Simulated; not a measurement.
# Si(111) with Cl on 25 % of the top atoms and H on the rest: bands and core levels, part 2 of 3

Aim: core-level components, unfolded bands and work function of Si(111) with Cl on 25 % of the top atoms and H on the rest.

DFT, PBE, plane-wave PAW, default files, scalar-relativistic.

So far: The structure; Layer-resolved bands, DOS and potential.

## 2. Layer-resolved bands, DOS and potential (continued)

A(k,E), total over k along the path and E. Zero: valence-band maximum.

Ten even steps from '_' (0.10 eV⁻¹) to '@' (6.23 eV⁻¹), each cell a mean:
```
------====++++++++**--::::::--++##==----::::..........--==--
::::::--**####**==--**++====**##**==------------::::--==::::
____..::----++++****##%%@@@@##++------::::::::::--==--::____
..::::....::::--++++****++++++==--::::::..........--++--::..
==------------------============--::::----::....::--::::--==
........____________..::--::....::::::::--========--::......
________________________..________....::::::::::::..________
__________________________________________......____________
______________________..::::..______________________________
__________________..--++**++==::::..________________________
____________..::--==++**++****==--::::::....________________
______....::::====++++==::--++++++====------::::::..________
::::::....::==------::______..--------------====----::::::::
::::::--==++==----::__________..--::::::::--------------::::
------====--::--::....______....::--::::::::::::::--==------
========------::::::..........::::::--::::::::------========
======----::::....________________..::::::::::::::::--======
......__......______________________......______________....
________..................................__________________
____..........______________________........________________
::::::::..................................::::::::::--::::::
............__________________________......................
```
Columns: k along the path (Å⁻¹) from 0 to 2.58; rows upwards: E (eV) from -7.15 to 4.90.

A(k,E), top over k along the path and E. Zero: valence-band maximum.

Values in eV⁻¹, 12 rows by 16 columns, each cell a mean:
```
0.52 0.50 0.69 0.72 0.64 0.77 0.62 0.68 0.88 0.53 0.45 0.37 0.31 0.26 0.53 0.54
0.15 0.24 0.33 0.49 0.66 0.74 0.91 0.85 0.53 0.37 0.28 0.29 0.34 0.44 0.38 0.15
0.36 0.29 0.28 0.29 0.33 0.44 0.45 0.46 0.41 0.36 0.37 0.32 0.27 0.38 0.28 0.36
0.05 0.05 0.05 0.04 0.06 0.08 0.17 0.12 0.09 0.16 0.23 0.31 0.36 0.20 0.09 0.05
0.02 0.02 0.03 0.03 0.04 0.10 0.24 0.18 0.08 0.05 0.05 0.06 0.06 0.04 0.03 0.02
0.04 0.05 0.06 0.11 0.27 0.51 0.61 0.60 0.40 0.24 0.16 0.11 0.09 0.06 0.05 0.04
0.21 0.22 0.26 0.42 0.49 0.44 0.26 0.32 0.48 0.42 0.43 0.44 0.43 0.35 0.24 0.21
0.47 0.50 0.60 0.51 0.44 0.24 0.19 0.20 0.34 0.46 0.40 0.38 0.37 0.45 0.47 0.46
0.70 0.73 0.63 0.57 0.47 0.43 0.42 0.42 0.43 0.52 0.54 0.58 0.63 0.67 0.74 0.71
0.36 0.28 0.27 0.25 0.19 0.17 0.17 0.17 0.18 0.21 0.30 0.26 0.25 0.25 0.28 0.36
0.11 0.18 0.27 0.28 0.26 0.25 0.24 0.24 0.25 0.27 0.28 0.20 0.09 0.09 0.10 0.10
0.24 0.24 0.22 0.17 0.16 0.16 0.16 0.16 0.16 0.17 0.20 0.28 0.29 0.27 0.26 0.25
```
Columns: k along the path (Å⁻¹) from 0 to 2.58; rows upwards: E (eV) from -7.15 to 4.90.

A(k,E), middle over k along the path and E. Zero: valence-band maximum.

Ten even steps from '0' (0.05 eV⁻¹) to '9' (2.45 eV⁻¹), each cell a mean:
```
323555554521112463222211101333
222478874354335665444444323322
001234667778998644322233453310
223222345677777542331111237432
655554444465456533334222332356
111110000012431133223454443222
000000000000100001233334310000
000000000000000000001111000000
000000000012321000000000000000
000000000245554221000000000000
000000123467776432221110000000
000122345665346765443333321000
333212444430002334444444443333
433455434300000232333444443334
233443232100000022222223344332
223322222111111122211111223322
343322220000000001211111112343
211012100000000000120000000012
000121011000000011112000000000
001211100000000000011210000000
332111121111111112111233333333
211121000000000000012222111122
```
Columns: k along the path (Å⁻¹) from 0 to 2.58; rows upwards: E (eV) from -7.15 to 4.90.

A(k,E), bottom over k along the path and E. Zero: valence-band maximum.

Values in eV⁻¹, 12 rows by 16 columns, each cell a mean:
```
0.64 0.65 1.00 1.12 1.04 1.09 0.66 0.81 1.39 0.89 0.68 0.49 0.38 0.32 0.73 0.68
0.18 0.31 0.45 0.74 1.02 1.20 1.54 1.43 0.79 0.49 0.36 0.37 0.43 0.60 0.52 0.18
0.43 0.34 0.33 0.35 0.42 0.64 0.71 0.71 0.59 0.50 0.50 0.44 0.39 0.54 0.34 0.43
0.05 0.05 0.05 0.05 0.06 0.09 0.20 0.14 0.11 0.23 0.35 0.46 0.53 0.26 0.09 0.05
0.02 0.02 0.03 0.04 0.06 0.16 0.40 0.29 0.12 0.07 0.07 0.08 0.08 0.04 0.03 0.02
0.03 0.03 0.06 0.14 0.41 0.85 1.05 1.02 0.65 0.38 0.23 0.14 0.11 0.06 0.03 0.03
0.14 0.19 0.26 0.55 0.71 0.66 0.29 0.42 0.71 0.61 0.63 0.62 0.60 0.42 0.20 0.14
0.43 0.48 0.75 0.62 0.56 0.16 0.08 0.09 0.34 0.49 0.35 0.38 0.40 0.58 0.53 0.43
0.97 0.93 0.68 0.57 0.30 0.24 0.24 0.24 0.25 0.45 0.56 0.51 0.54 0.60 0.86 0.96
0.28 0.23 0.22 0.20 0.13 0.11 0.10 0.10 0.12 0.17 0.26 0.24 0.22 0.21 0.23 0.28
0.09 0.20 0.32 0.31 0.28 0.27 0.27 0.27 0.28 0.30 0.33 0.24 0.09 0.08 0.09 0.09
0.34 0.32 0.29 0.23 0.22 0.23 0.23 0.23 0.22 0.22 0.26 0.37 0.39 0.37 0.36 0.35
```
Columns: k along the path (Å⁻¹) from 0 to 2.58; rows upwards: E (eV) from -7.15 to 4.90.

Peaks of A(k,E) at the labelled points: for each region the eleven nearest the zero at most, each over 6 % of that point's highest, less those above the energy where the solved bands run out; weight and spread sum the levels within three half widths or 0.3 eV, so near peaks share levels. Peaks of the spectral function, the first 40 of 109 rows:

| point | weight on | E (eV) | A (1/eV) | weight near the peak | rms spread of levels (eV) |
| --- | --- | --- | --- | --- | --- |
| K | total | -6.59 | 3.263 | 2.025 | 0.017 |
| K | total | -4.25 | 2.854 | 3.748 | 0.266 |
| K | total | -3.87 | 3.616 | 3.946 | 0.291 |
| K | total | -3.13 | 2.223 | 1.764 | 0.257 |
| K | total | -2.25 | 2.987 | 2.391 | 0.267 |
| K | total | 2.57 | 3.804 | 2.957 | 0.171 |
| K | total | 4.57 | 3.394 | 2.788 | 0.165 |
| K | top | -6.59 | 0.497 | 0.306 | 0.027 |
| K | top | -5.63 | 0.132 | 0.049 | 0.009 |
| K | top | -4.23 | 0.838 | 0.957 | 0.27 |
| K | top | -3.79 | 0.908 | 1.067 | 0.318 |
| K | top | -2.83 | 0.53 | 0.566 | 0.346 |
| K | top | -2.23 | 0.52 | 0.473 | 0.321 |
| K | top | 2.57 | 0.632 | 0.494 | 0.176 |
| K | top | 4.57 | 0.848 | 0.722 | 0.172 |
| K | middle | -6.59 | 1.759 | 1.096 | 0.014 |
| K | middle | -4.37 | 1.26 | 1.099 | 0.233 |
| K | middle | -3.85 | 0.876 | 1.167 | 0.312 |
| K | middle | -3.11 | 0.867 | 0.601 | 0.222 |
| K | middle | -2.23 | 1.755 | 1.229 | 0.171 |
| K | middle | 2.57 | 2.119 | 1.713 | 0.178 |
| K | middle | 4.57 | 1.175 | 0.962 | 0.167 |
| K | bottom | -6.57 | 0.73 | 0.449 | 0.003 |
| K | bottom | -3.91 | 1.512 | 1.261 | 0.21 |
| K | bottom | -3.13 | 0.676 | 0.512 | 0.235 |
| K | bottom | -2.25 | 0.563 | 0.37 | 0.192 |
| K | bottom | 2.57 | 0.833 | 0.595 | 0.141 |
| K | bottom | 4.59 | 1.134 | 0.908 | 0.158 |
| Γ | total | -3.47 | 1.936 | 1.203 | 0.087 |
| Γ | total | -0.85 | 4.323 | 4.952 | 0.304 |
| Γ | total | -0.45 | 4.465 | 5.956 | 0.348 |
| Γ | total | -0.03 | 4.022 | 3.966 | 0.219 |
| Γ | total | 1.87 | 2.441 | 2.042 | 0.185 |
| Γ | total | 2.19 | 2.74 | 2.948 | 0.284 |
| Γ | total | 2.53 | 2.746 | 3.94 | 0.394 |
| Γ | total | 3.11 | 4.719 | 7.995 | 0.379 |
| Γ | total | 3.61 | 8.478 | 7.085 | 0.243 |
| Γ | total | 4.29 | 2.634 | 1.281 | 0.112 |
| Γ | top | -4.49 | 0.231 | 0.128 | 0.19 |
| Γ | top | -3.49 | 0.784 | 0.507 | 0.094 |

The DOS has structure finer than the step of the table below, so its rows give means over 1 eV, whole bins alone (the curve runs from -17.6 to 4.63 eV). Peaks (eV: height): total -6.6: 29.7, -2.8: 27.5, 3.5: 27.4, 4.3: 44.6; Si 3p -2.8: 21.0, -2.3: 21.1, -1.7: 22.7, 4.2: 22.8; Si 3s -10.6: 8.43, -9.5: 8.66, -9.0: 12.3, -6.6: 12.3; H 1s -6.5: 2.18, -5.5: 1.88, -3.6: 2.92, -2.8: 2.10; Cl 3p -4.4: 2.03, -3.6: 4.22, -2.8: 2.95, -2.2: 1.03.

DOS against E, zero at the valence-band maximum; means over each step; values in states/eV/cell:

| E (eV) | total | Si 3p | Si 3s | H 1s | Cl 3p | Cl 3s |
| --- | --- | --- | --- | --- | --- | --- |
| -17 | 0 | 0 | 0 | 0 | 0 | 0 |
| -16 | 1.96 | 0.164 | 0.115 | 4.1e-4 | 0.0164 | 1.66 |
| -15 | 0.0392 | 0.00328 | 0.00229 | 8.1e-6 | 3.3e-4 | 0.0332 |
| -14 | 0 | 0 | 0 | 0 | 0 | 0 |
| -13 | 0 | 0 | 0 | 0 | 0 | 0 |
| -12 | 0.151 | 0.00794 | 0.138 | 0.00330 | 1.6e-4 | 3.3e-4 |
| -11 | 3.83 | 0.717 | 2.96 | 0.108 | 0.00712 | 0.0115 |
| -10 | 7.24 | 1.82 | 5.07 | 0.257 | 0.0234 | 0.0243 |
| -9 | 8.57 | 2.35 | 5.73 | 0.354 | 0.0456 | 0.0278 |
| -8 | 5.01 | 1.46 | 2.98 | 0.437 | 0.0745 | 0.0256 |
| -7 | 8.89 | 3.83 | 4.08 | 0.684 | 0.169 | 0.0302 |
| -6 | 8.37 | 3.95 | 3.23 | 0.770 | 0.281 | 0.0282 |
| -5 | 3.71 | 1.78 | 0.960 | 0.578 | 0.313 | 0.0173 |
| -4 | 16.3 | 10.8 | 1.25 | 2.11 | 1.91 | 0.0104 |
| -3 | 16.8 | 12.9 | 0.806 | 1.15 | 1.72 | 9.2e-4 |
| -2 | 18.4 | 16.4 | 0.692 | 0.422 | 0.627 | 0.00152 |
| -1 | 8.93 | 8.12 | 0.126 | 0.372 | 0.168 | 9.8e-4 |
| 0 | 1.86 | 1.80 | 2.6e-4 | 4.1e-5 | 0.0119 | 0 |
| 1 | 2.06 | 1.16 | 0.561 | 0.0367 | 0.0119 | 0.00252 |
| 2 | 11.1 | 6.02 | 2.97 | 0.345 | 0.123 | 0.0218 |
| 3 | 18.8 | 10.9 | 3.33 | 0.861 | 0.134 | 0.0283 |
| 4 | 26.2 | 14.6 | 3.05 | 1.02 | 0.0803 | 0.0142 |

Sums over each group's atoms; a table of it gives point samples, which can step over narrow peaks. The DOS of the group by E, zero at the valence-band maximum; 7 of 14 lines; values in states/eV:

| E (eV) | other layers: Si 3p | layer 2: Si 3p | layer 3: Si 3p | middle: Si 3p | layer 1: Si 3p | other layers: Si 3s | adsorbate: Cl 3p |
| --- | --- | --- | --- | --- | --- | --- | --- |
| -17 | 0 | 0 | 0 | 0 | 0 | 0 | 0 |
| -16 | 0 | 0.00771 | 3.2e-4 | 7.2e-5 | 0.0585 | 0 | 0.00665 |
| -15 | 0 | 0 | 0 | 0 | 0 | 0 | 0 |
| -14 | 0 | 0 | 0 | 0 | 0 | 0 | 0 |
| -13 | 0 | 0 | 0 | 0 | 0 | 0 | 0 |
| -12 | 7.6e-6 | 0 | 0 | 0 | 5.8e-6 | 8.5e-5 | 0 |
| -11 | 0.0695 | 0.0307 | 0.0634 | 0.0662 | 0.0389 | 0.493 | 0.00326 |
| -10 | 0.447 | 0.240 | 0.179 | 0.183 | 0.208 | 1.54 | 0.0205 |
| -9 | 1.34 | 0.756 | 0.555 | 0.571 | 0.606 | 3.57 | 0.0936 |
| -8 | 0.544 | 0.467 | 0.161 | 0.121 | 0.0329 | 1.14 | 0.0902 |
| -7 | 0.135 | 0.0904 | 0.0677 | 0.0842 | 0.0406 | 0.187 | 0.0246 |
| -6 | 1.22 | 0.421 | 1.16 | 1.12 | 0.832 | 1.13 | 0.250 |
| -5 | 0.330 | 0.0961 | 0.536 | 0.529 | 0.247 | 0.130 | 0.109 |
| -4 | 5.96 | 1.61 | 0.968 | 0.895 | 2.22 | 0.142 | 1.14 |
| -3 | 4.34 | 2.04 | 2.19 | 2.15 | 1.59 | 0.182 | 1.19 |
| -2 | 4.66 | 2.47 | 2.50 | 2.48 | 1.90 | 0.222 | 0.470 |
| -1 | 3.49 | 2.01 | 1.43 | 1.45 | 1.60 | 0.0306 | 0.150 |
| 0 | 0.349 | 0.123 | 0.230 | 0.228 | 0.209 | 2.9e-5 | 0.00548 |
| 1 | 0.271 | 0.129 | 0.305 | 0.315 | 0.175 | 0.145 | 0.00613 |
| 2 | 2.75 | 1.36 | 1.46 | 1.57 | 1.47 | 1.24 | 0.171 |
| 3 | 2.97 | 1.52 | 2.32 | 2.28 | 1.63 | 1.16 | 0.131 |
| 4 | 2.78 | 1.54 | 1.39 | 1.54 | 1.44 | 0.805 | 0.0820 |

This run's widths, added to any smearing of the DOS itself: Gaussian 0.35 eV, Lorentzian 0.1 eV. Table of intensity by binding energy, zero at the valence-band maximum; values in % of the maximum within 13 eV:

| binding energy (eV) | 21.2 eV | 150 eV | 1486.7 eV | 5414.7 eV |
| --- | --- | --- | --- | --- |
| -1 | 0.230 | 0.391 | 0.310 | 0.161 |
| 0 | 1.10 | 3.89 | 2.42 | 0.702 |
| 1 | 11.3 | 25.5 | 15.8 | 4.93 |
| 2 | 23.6 | 48.6 | 34.4 | 14.5 |
| 3 | 50.7 | 61.1 | 39.6 | 15.7 |
| 4 | 60.5 | 61.1 | 41.5 | 19.1 |
| 5 | 11.3 | 12.9 | 18.2 | 14.9 |
| 6 | 15.1 | 25.0 | 48.4 | 44.2 |
| 7 | 7.12 | 12.8 | 28.5 | 27.1 |
| 8 | 8.84 | 16.3 | 41.7 | 40.9 |
| 9 | 11.9 | 34.2 | 98.3 | 98.3 |
| 10 | 5.86 | 18.9 | 56.8 | 57.2 |
| 11 | 1.79 | 7.76 | 26.7 | 27.5 |
| 12 | - | 0.587 | 1.81 | 1.84 |
| 13 | - | 0.270 | 0.638 | 0.623 |
| 14 | - | 0.341 | 0.718 | 0.694 |
| 15 | - | 1.70 | 3.42 | 3.32 |
| 16 | - | 30.5 | 61.3 | 59.5 |
| 17 | - | 0.480 | 0.963 | 0.930 |

Maxima picked by a test of local sharpness, so broad peaks and shoulders can be missing; peaks within 0.45 eV of a curve's cut are left out. Valence peaks, by row, the first 40 of 49 rows:

| photon energy (eV) | binding energy (eV) | height (% of the maximum within 13 eV) | main shell | its share (%) |
| --- | --- | --- | --- | --- |
| 21.2 | 10.55 | 5.258 | Si 3s | 46.83 |
| 21.2 | 9.646 | 8.648 | Si 3s | 41.2 |
| 21.2 | 8.996 | 12.16 | H 1s | 42.75 |
| 21.2 | 8.196 | 11.47 | H 1s | 49.25 |
| 21.2 | 7.346 | 11.77 | H 1s | 48.65 |
| 21.2 | 6.546 | 25.69 | H 1s | 42.3 |
| 21.2 | 5.446 | 25.93 | Cl 3p | 46.21 |
| 21.2 | 3.546 | 100 | Cl 3p | 70.81 |
| 21.2 | 2.796 | 64.12 | Cl 3p | 68.96 |
| 21.2 | 1.646 | 28.24 | Cl 3p | 56.88 |
| 150 | 15.75 | 76.41 | Cl 3s | 94.93 |
| 150 | 11.2 | 8.513 | Si 3s | 82.9 |
| 150 | 10.55 | 19.31 | Si 3s | 77.63 |
| 150 | 9.596 | 29.41 | Si 3s | 73.58 |
| 150 | 8.996 | 34.82 | Si 3s | 70.41 |
| 150 | 8.246 | 24.15 | Si 3s | 64.74 |
| 150 | 7.346 | 21.13 | Si 3s | 55.48 |
| 150 | 6.546 | 48.04 | Si 3s | 42.95 |
| 150 | 5.846 | 28.79 | Si 3s | 37.43 |
| 150 | 3.546 | 100 | Cl 3p | 61.74 |
| 150 | 2.796 | 75.87 | Cl 3p | 50.82 |
| 150 | 1.696 | 54.84 | Si 3p | 69.72 |
| 1487 | 15.75 | 153.7 | Cl 3s | 96.88 |
| 1487 | 11.2 | 31.02 | Si 3s | 96.41 |
| 1487 | 10.55 | 62.48 | Si 3s | 94.8 |
| 1487 | 9.596 | 91.88 | Si 3s | 93.99 |
| 1487 | 8.996 | 100 | Si 3s | 92.84 |
| 1487 | 8.246 | 65.85 | Si 3s | 90.95 |
| 1487 | 7.346 | 50.28 | Si 3s | 88.05 |
| 1487 | 6.546 | 99.06 | Si 3s | 83.01 |
| 1487 | 5.896 | 54.05 | Si 3s | 81.09 |
| 1487 | 4.246 | 41.13 | Cl 3p | 36.19 |
| 1487 | 3.546 | 66.89 | Cl 3p | 43.34 |
| 1487 | 2.746 | 49.3 | Si 3p | 41.96 |
| 1487 | 2.296 | 39.15 | Si 3p | 54.93 |
| 1487 | 1.696 | 37.8 | Si 3p | 60.55 |
| 5415 | 15.75 | 149.4 | Cl 3s | 97.52 |
| 5415 | 11.2 | 32.14 | Si 3s | 98.29 |
| 5415 | 10.55 | 63.69 | Si 3s | 97.62 |
| 5415 | 9.596 | 92.91 | Si 3s | 97.45 |

From the valence-band maximum. Table of planar mean, electrostatic potential by z:

z (Å), planar mean, electrostatic potential (eV) and a bar from the least value:
```
        0        4.9 ##############################
        1        4.7 #############################
        2        4.7 #############################
        3        4.7 #############################
        4        4.7 #############################
        5        4.7 #############################
        6        4.5 #############################
        7        2.1 ########################
        8       -4.0 #############
        9      -11.0 
       10        0.0 #####################
       11       -1.9 #################
       12      -11.2 
       13       -2.0 #################
       14        0.1 #####################
       15      -11.1 
       16       -4.1 #############
       17        1.9 ########################
       18        3.3 ###########################
       19        5.1 ##############################
       20        5.2 ##############################
       21        5.2 ##############################
       22        5.2 ##############################
       23        5.2 ##############################
       24        5.1 ##############################
```

The intensity has structure finer than the step of the table below, so its rows give means over 1 eV, whole bins alone (the curve runs from -17.6 to 1.43 eV). Peaks (eV: height): Cl K-beta -3.5: 99.8; Cl K-beta, E along x -3.5: 132; Cl K-beta, E along y -3.5: 132; Cl K-beta, E along z -4.4: 71.8; Cl L2,3 -15.8: 99.2.

Shapes are the site's partial DOS without matrix elements, which overweights lines from ligand s bands. The intensity by emission energy less the core level's binding energy, zero at the valence-band maximum; means over each step; 7 of 10 lines; values in % of the unpolarised maximum:

| emission energy less the core level's binding energy (eV) | Cl K-beta | Cl K-beta, E along x | Cl K-beta, E along y | Cl K-beta, E along z | Cl L2,3 | Si K-beta | Si K-beta, E along x |
| --- | --- | --- | --- | --- | --- | --- | --- |
| -17 | 0.299 | 0.191 | 0.191 | 0.514 | 2.83 | 0.339 | 0.261 |
| -16 | 0.740 | 0.223 | 0.223 | 1.77 | 65.9 | 0.940 | 0.403 |
| -15 | 0.575 | 0.263 | 0.263 | 1.20 | 26.2 | 0.711 | 0.432 |
| -14 | 0.402 | 0.315 | 0.315 | 0.577 | 0.642 | 0.531 | 0.508 |
| -13 | 0.477 | 0.384 | 0.384 | 0.664 | 0.207 | 0.739 | 0.746 |
| -12 | 0.676 | 0.482 | 0.482 | 1.06 | 0.176 | 1.66 | 1.70 |
| -11 | 1.23 | 0.633 | 0.633 | 2.41 | 0.643 | 5.81 | 6.12 |
| -10 | 2.39 | 0.879 | 0.879 | 5.42 | 1.36 | 12.7 | 13.7 |
| -9 | 4.26 | 1.25 | 1.25 | 10.3 | 1.77 | 16.6 | 18.6 |
| -8 | 6.58 | 1.83 | 1.83 | 16.1 | 1.52 | 14.3 | 16.0 |
| -7 | 11.5 | 3.42 | 3.42 | 27.8 | 1.56 | 23.6 | 22.4 |
| -6 | 20.1 | 6.79 | 6.79 | 46.7 | 1.70 | 29.0 | 26.6 |
| -5 | 36.1 | 23.6 | 23.6 | 61.0 | 1.05 | 28.0 | 25.1 |
| -4 | 83.1 | 95.3 | 95.3 | 58.7 | 0.499 | 64.3 | 58.8 |
| -3 | 85.3 | 116 | 116 | 23.4 | 0.101 | 88.8 | 86.7 |
| -2 | 44.9 | 61.6 | 61.6 | 11.4 | 0.0955 | 97.4 | 99.8 |
| -1 | 17.6 | 23.3 | 23.3 | 6.28 | 0.0659 | 61.1 | 65.9 |
| 0 | 5.06 | 6.61 | 6.61 | 1.98 | 0.0108 | 18.5 | 23.5 |

Window up to 4.6 eV. Shell moments, by row:

| element | shell | occupied states an atom | centre of occupied part (eV) | rms width of occupied part (eV) | centre up to the window's top (eV) | rms width up to the window's top (eV) |
| --- | --- | --- | --- | --- | --- | --- |
| Cl | 3s | 1.872 | -14.94 | 2.496 | -14.27 | 4.194 |
| Cl | 3p | 5.376 | -3.751 | 1.632 | -3.31 | 2.308 |
| H | 1s | 1.035 | -4.944 | 2.346 | -2.822 | 4.193 |
| Si | 3s | 1.172 | -7.952 | 2.358 | -4.948 | 5.322 |
| Si | 3p | 2.754 | -3.689 | 2.536 | -1.236 | 3.966 |

Recipe: projected DOS times atomic cross section and asymmetry factor (linear light, 0° from the polarisation), occupied states only, Fermi edge at 20 K, a Lorentzian width of 0.1 eV growing by 0 eV per eV of binding energy, and a resolution of 0.35 eV. Each atom is damped by exp[−depth/(λ cos θ)], θ = 60° from the normal, λ from the universal curve. Curves are cut 10 eV under the photon energy, above any shell that the free atom's threshold puts out of reach, or at the lower edge of the window: 11.2 eV at 21.2 eV, 17.6 eV at 150 eV, 17.6 eV at 1486.7 eV and 17.6 eV at 5414.7 eV. Matrix elements of the solid and inelastic losses aren't modelled, nor non-dipole terms, which matter above 3 keV.

Share of each shell in the spectrum's area (%), by photon energy:

| shell | 21.2 eV | 150 eV | 1486.7 eV | 5414.7 eV |
| --- | --- | --- | --- | --- |
| Cl 3s | 0.0 | 10.5 | 15.1 | 17.7 |
| Cl 3p | 55.4 | 29.1 | 9.5 | 2.6 |
| H 1s | 29.5 | 1.3 | 0.1 | 0.0 |
| Si 3s | 5.8 | 22.0 | 59.9 | 75.3 |
| Si 3p | 9.3 | 37.2 | 15.4 | 4.3 |

Cost of the run (SCF, states at listed k-points, fields at the nuclei and DOS, PBE, Si24H7Cl, 32 atoms, k-mesh 3×3×1, cutoff 420 eV): 2.8 min of wall time on 4 threads of Intel Xeon at 2.80GHz (Skylake/Cascade Lake), shared host.

[end of part 2 of 3]

[Logs are printed without paths, hosts, clocks, repeated set-up lines and the standing remarks that a program may print on its own settings, such as how far it seeks lower states.]

[Hosts, paths, dates, database ids (printed as entryN), source tags and the programs' standing remarks are cut or masked in the printed files.]

[Maps of the electrostatic potential energy from the program leave out the sawtooth potential of an applied field or a dipole correction, so their vacuum need not be flat; work functions include it.]
